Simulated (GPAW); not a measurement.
# Screening of a field by 1T-BiSCl monolayer, part 2 of 2

Aim: the dipole that a field along the normal induces in 1T-BiSCl monolayer.

GPAW 26.7.0; GPAW, PAW setups; layer in a repeated cell with vacuum, relaxation of atoms and in-plane cell (the session's first sound run).

So far, upper work function (eV): step 3 (plane waves, PBE) 5.77.

## Step 5: Field on

Level of this step: GPAW, PAW setups; slab in vacuum (GPAW).

The input, run.py:

```python
import json
import numpy as np
from ase import Atoms
from gpaw import GPAW, PW
from gpaw.external import ConstantElectricField

slab = Atoms(
    ['Cl', 'Bi', 'S'],
    positions=[
        [2.03160, 1.17294, 8.00000],
        [-0.00000, 0.00000, 9.76086],
        [-0.00000, 2.34588, 11.18582]],
    cell=[[4.06319, -0.0, 0.0], [-2.0316, 3.51882, 0.0], [0.0, 0.0, 19.1858]],
    pbc=[True, True, False])

slab.calc = GPAW(mode=PW(400), xc='PBE', kpts={'size': (9, 9, 1), 'gamma': True},
                 occupations={'name': 'fermi-dirac', 'width': 0.05}, nbands='160%',
                 convergence={'density': 1e-05}, maxiter=200,
                 poissonsolver={'dipolelayer': 'xy'},
                 external=ConstantElectricField(-0.1, [0, 0, 1]),
                 symmetry={'tolerance': 1e-3}, txt='slab.txt')
result = {}
energy = slab.get_potential_energy()
fermi = slab.calc.get_fermi_level()
v = slab.calc.get_electrostatic_potential().mean((0, 1)) - fermi
n = slab.calc.get_pseudo_density().mean((0, 1))
L = slab.cell[2, 2]
z = np.arange(len(v)) * L / len(v)
low, high = slab.positions[:, 2].min(), slab.positions[:, 2].max()
below, above = np.interp([low - 5.8, high + 5.8], z, v)
slopes = [np.interp(x, z, np.gradient(v, z)) for x in (low - 5.8, high + 5.8)]
eps = np.array([[slab.calc.get_eigenvalues(k, s) for k in range(len(slab.calc.get_ibz_k_points()))]
                for s in range(slab.calc.get_number_of_spins())]) - fermi
top, bottom = eps[eps < 0].max(), eps[eps > 0].min()
dipole = slab.get_dipole_moment()[2]
print(f'energy {energy:.4f} eV, Fermi level {fermi:.4f} eV, dipole {dipole:.5f} e A')
print(f'potential 5.8 A off the faces, from the Fermi level: lower {below:.4f} eV, upper {above:.4f} eV')
print(f'slope of the potential there: lower {slopes[0]:.5f}, upper {slopes[1]:.5f} eV/A')
print(f'nearest levels on the mesh: {top:.4f} and {bottom:.4f} eV')
print('magnetic moment', round(slab.get_magnetic_moment(), 3))
result.update(energy=energy, fermi=fermi, dipole=dipole, below=below, above=above, slopes=slopes, edges=[top, bottom],
              z=z.tolist(), v=v.tolist(), n=n.tolist(), positions=slab.positions.tolist(),
              forces=slab.get_forces(apply_constraint=False).tolist(), moments=slab.get_magnetic_moments().tolist())
json.dump(result, open('result.json', 'w'))
```

Command:

```
OMP_NUM_THREADS=1 OPENBLAS_NUM_THREADS=1 python run.py
```

The log of the run:

```text
energy -12.4263 eV, Fermi level -2.8596 eV, dipole -0.01403 e A
potential 5.8 A off the faces, from the Fermi level: lower 5.8392 eV, upper 6.0167 eV
slope of the potential there: lower -0.00002, upper 0.00003 eV/A
nearest levels on the mesh: -0.9522 and 0.8390 eV
magnetic moment 0.0
```

It took 54 s on 1 thread of Intel Xeon Platinum 8223CL at 3.00GHz (Skylake/Cascade Lake), shared host; peak memory 0.32 GiB.

Numbers from this step:

* dipole along the normal: -0.01403 e·Å
* levels nearest the Fermi level on the mesh: -0.9522, 0.8390 eV from the Fermi level
* potential below the slab, the applied field's own ramp left out: 5.839 eV from the Fermi level
* potential above the slab, the applied field's own ramp left out: 6.017 eV from the Fermi level

The electrostatic potential energy of an electron (without an applied field's), less the Fermi level, planar mean by z:

z (Å), electrostatic potential energy of an electron (without an applied field's), less the Fermi level, planar mean (eV) and a bar from the least value:
```
      0.0        5.9 ##############################
      0.5        5.8 ##############################
      1.0        5.8 ##############################
      1.5        5.8 ##############################
      2.0        5.8 ##############################
      2.5        5.8 ##############################
      3.0        5.8 ##############################
      3.5        5.8 ##############################
      4.0        5.8 ##############################
      4.5        5.8 ##############################
      5.0        5.8 ##############################
      5.5        5.8 ##############################
      6.0        5.8 ##############################
      6.5        5.6 #############################
      7.0        4.7 ############################
      7.5        0.1 #####################
      8.0       -9.5 ######
      8.5       -2.3 #################
      9.0       -2.9 ################
      9.5      -12.7 #
     10.0      -13.3 
     10.5       -5.5 ############
     11.0       -9.1 #######
     11.5       -4.6 ##############
     12.0        3.3 ##########################
     12.5        5.4 #############################
     13.0        5.9 ##############################
     13.5        6.0 ##############################
     14.0        6.0 ##############################
     14.5        6.0 ##############################
     15.0        6.0 ##############################
     15.5        6.0 ##############################
     16.0        6.0 ##############################
     16.5        6.0 ##############################
     17.0        6.0 ##############################
     17.5        6.0 ##############################
     18.0        6.0 ##############################
     18.5        6.0 ##############################
     19.0        6.0 ##############################
```

The dipole is now -0.0140 e Å, against 0.023 in the run without a field.

## Step 6: Field on

Edit run.py of step 5 so:

```diff
@@ -19,3 +19,3 @@
                  poissonsolver={'dipolelayer': 'xy'},
-                 external=ConstantElectricField(-0.1, [0, 0, 1]),
+                 external=ConstantElectricField(-0.05, [0, 0, 1]),
                  symmetry={'tolerance': 1e-3}, txt='slab.txt')
```

The log of the run:

```text
energy -12.4261 eV, Fermi level -2.8509 eV, dipole 0.00427 e A
potential 5.8 A off the faces, from the Fermi level: lower 5.9448 eV, upper 5.8907 eV
slope of the potential there: lower -0.00002, upper 0.00003 eV/A
nearest levels on the mesh: -0.9520 and 0.8345 eV
magnetic moment 0.0
```

The job ended after 51 s (1 thread; peak memory 0.32 GiB).

## Step 7: Field on

Edit run.py of step 6 so:

```diff
@@ -19,3 +19,3 @@
                  poissonsolver={'dipolelayer': 'xy'},
-                 external=ConstantElectricField(-0.05, [0, 0, 1]),
+                 external=ConstantElectricField(0.05, [0, 0, 1]),
                  symmetry={'tolerance': 1e-3}, txt='slab.txt')
```

The log of the run:

```text
energy -12.4283 eV, Fermi level -2.8415 eV, dipole 0.04085 e A
potential 5.8 A off the faces, from the Fermi level: lower 6.1642 eV, upper 5.6472 eV
slope of the potential there: lower -0.00002, upper 0.00002 eV/A
nearest levels on the mesh: -0.9441 and 0.8329 eV
magnetic moment 0.0
```

It took 55 s on 1 thread; peak memory 0.32 GiB.

## Step 8: Field on

Edit run.py of step 7 so:

```diff
@@ -19,3 +19,3 @@
                  poissonsolver={'dipolelayer': 'xy'},
-                 external=ConstantElectricField(0.05, [0, 0, 1]),
+                 external=ConstantElectricField(0.1, [0, 0, 1]),
                  symmetry={'tolerance': 1e-3}, txt='slab.txt')
```

The log of the run:

```text
energy -12.4308 eV, Fermi level -2.8355 eV, dipole 0.05912 e A
potential 5.8 A off the faces, from the Fermi level: lower 6.2726 eV, upper 5.5243 eV
slope of the potential there: lower -0.00003, upper 0.00002 eV/A
nearest levels on the mesh: -0.9417 and 0.8305 eV
magnetic moment 0.0
```

The job ended after 50 s (1 thread; peak memory 0.32 GiB).

The dipole is now 0.0591 e Å, against 0.023 in the run without a field.

## Step 9: Field on

Edit run.py of step 8 so:

```diff
@@ -19,3 +19,3 @@
                  poissonsolver={'dipolelayer': 'xy'},
-                 external=ConstantElectricField(0.1, [0, 0, 1]),
+                 external=ConstantElectricField(0.2, [0, 0, 1]),
                  symmetry={'tolerance': 1e-3}, txt='slab.txt')
```

The log of the run:

```text
energy -12.4386 eV, Fermi level -2.8236 eV, dipole 0.09566 e A
potential 5.8 A off the faces, from the Fermi level: lower 6.4895 eV, upper 5.2789 eV
slope of the potential there: lower -0.00003, upper 0.00002 eV/A
nearest levels on the mesh: -0.9373 and 0.8252 eV
magnetic moment 0.0
```

Run time: 50 s. Hardware: 1 thread; peak memory 0.32 GiB.

Electrostatic potential energy of an electron (without an applied field's), less the Fermi level, planar mean against z:

z (Å), electrostatic potential energy of an electron (without an applied field's), less the Fermi level, planar mean (eV) and a bar from the least value:
```
        0        5.9 #############################
        1        6.5 ##############################
        2        6.5 ##############################
        3        6.5 ##############################
        4        6.5 ##############################
        5        6.5 ##############################
        6        6.4 ##############################
        7        5.3 ############################
        8       -9.1 #######
        9       -2.8 ################
       10      -13.4 
       11       -9.5 ######
       12        2.7 ########################
       13        5.2 ############################
       14        5.3 ############################
       15        5.3 ############################
       16        5.3 ############################
       17        5.3 ############################
       18        5.3 ############################
       19        5.6 #############################
```

The dipole is now 0.0957 e Å, against 0.023 in the run without a field.

## Step 10: In a field

Edit run.py of step 9 so:

```diff
@@ -19,3 +19,3 @@
                  poissonsolver={'dipolelayer': 'xy'},
-                 external=ConstantElectricField(0.2, [0, 0, 1]),
+                 external=ConstantElectricField(0.3, [0, 0, 1]),
                  symmetry={'tolerance': 1e-3}, txt='slab.txt')
```

The log of the run:

```text
energy -12.4499 eV, Fermi level -2.8124 eV, dipole 0.13217 e A
potential 5.8 A off the faces, from the Fermi level: lower 6.7074 eV, upper 5.0346 eV
slope of the potential there: lower -0.00003, upper 0.00002 eV/A
nearest levels on the mesh: -0.9326 and 0.8199 eV
magnetic moment 0.0
```

Run time: 52 s. Hardware: 1 thread; peak memory 0.32 GiB.

The dipole is now 0.132 e Å, against 0.023 in the run without a field.

## Step 11: The series

The members are put on one axis.

This step: induced dipole against applied field (GPAW 26.7.0).

Table of dipole along the normal by field:

```csv
field (V/Å),dipole along the normal (e·Å)
-0.200,-0.0507
-0.100,-0.0140
-0.050,0.00427
0.000,0.0226
0.050,0.0408
0.100,0.0591
0.200,0.0957
0.300,0.132
```

## Step 12: A changed run

One more run, with changed settings.

This step: GPAW, PAW setups; slab in vacuum (GPAW 26.7.0).

Edit run.py of step 10 so:

```diff
@@ -4,3 +4,2 @@
 from gpaw import GPAW, PW
-from gpaw.external import ConstantElectricField
 
@@ -13,3 +12,3 @@
     cell=[[4.06319, -0.0, 0.0], [-2.0316, 3.51882, 0.0], [0.0, 0.0, 19.1858]],
-    pbc=[True, True, False])
+    pbc=[True, True, True])
 
@@ -17,5 +16,4 @@
                  occupations={'name': 'fermi-dirac', 'width': 0.05}, nbands='160%',
-                 convergence={'density': 1e-05}, maxiter=200,
+                 convergence={'density': 1e-05}, maxiter=75,
                  poissonsolver={'dipolelayer': 'xy'},
-                 external=ConstantElectricField(0.3, [0, 0, 1]),
                  symmetry={'tolerance': 1e-3}, txt='slab.txt')
```

The log of the run:

```text
AssertionError
```

Wall time 1.5 s (1 thread); peak memory 0.14 GiB.

The input was rejected at the start.

The fault put into the input: a dipole layer in a cell that repeats along the normal (pbc_z = true).

## Step 13: Results

```json
{
 "work function, upper and lower face (Fermi level placed in the gap by the smearing)": "5.771 and 6.057 eV",
 "ionisation energy from the upper face (highest filled level on the mesh)": "6.72 eV",
 "electron affinity from the upper face (lowest empty Kohn-Sham level on the mesh)": "4.94 eV",
 "dipole along the normal": "0.0226 e Å",
 "induced dipole per field": "0.366 e Å per V/Å",
 "out-of-plane polarisability per area, α/(ε0 A)": "4.63 Å"
}
```

**Reading.** The field induces 0.366 e Å per V/Å, a polarisable thickness α/(ε0 A) of 4.63 Å beside 3.19 Å between the outermost nuclei. A perfect conductor would give the distance between its two image planes; a dielectric of thickness t gives t(1 - 1/ε). The two faces differ by 0.29 eV, the step that the slab's dipole makes (e p/(ε0 A) gives 0.29 eV), so the dipole layer is needed. The levels nearest the Fermi level on the mesh lie 1.78 eV apart, so the slab is gapped there: the smearing puts the Fermi level inside the gap, and from either face the ionisation energy is the work function plus 0.95 eV. Both are Kohn-Sham levels on the mesh, and semilocal gaps are too small, so the affinity tends to come out too large and the ionisation energy too small. The induced dipole is linear in the field over this range. With elements this heavy, spin-orbit coupling can move band edges by tenths of an eV. The relaxation of atoms and cell ran in a fully periodic cell without the dipole layer, so the atoms of this polar layer felt a small spurious field. The layer's cell and atoms come from the relaxation; spin-orbit coupling and temperature are left out.

[Logs are printed without paths, hosts, clocks, repeated set-up lines and the standing remarks that a program may print on its own settings, such as how far it seeks lower states.]

[Hosts, paths, dates, database ids (printed as entryN), source tags and the programs' standing remarks are cut or masked in the printed files.]
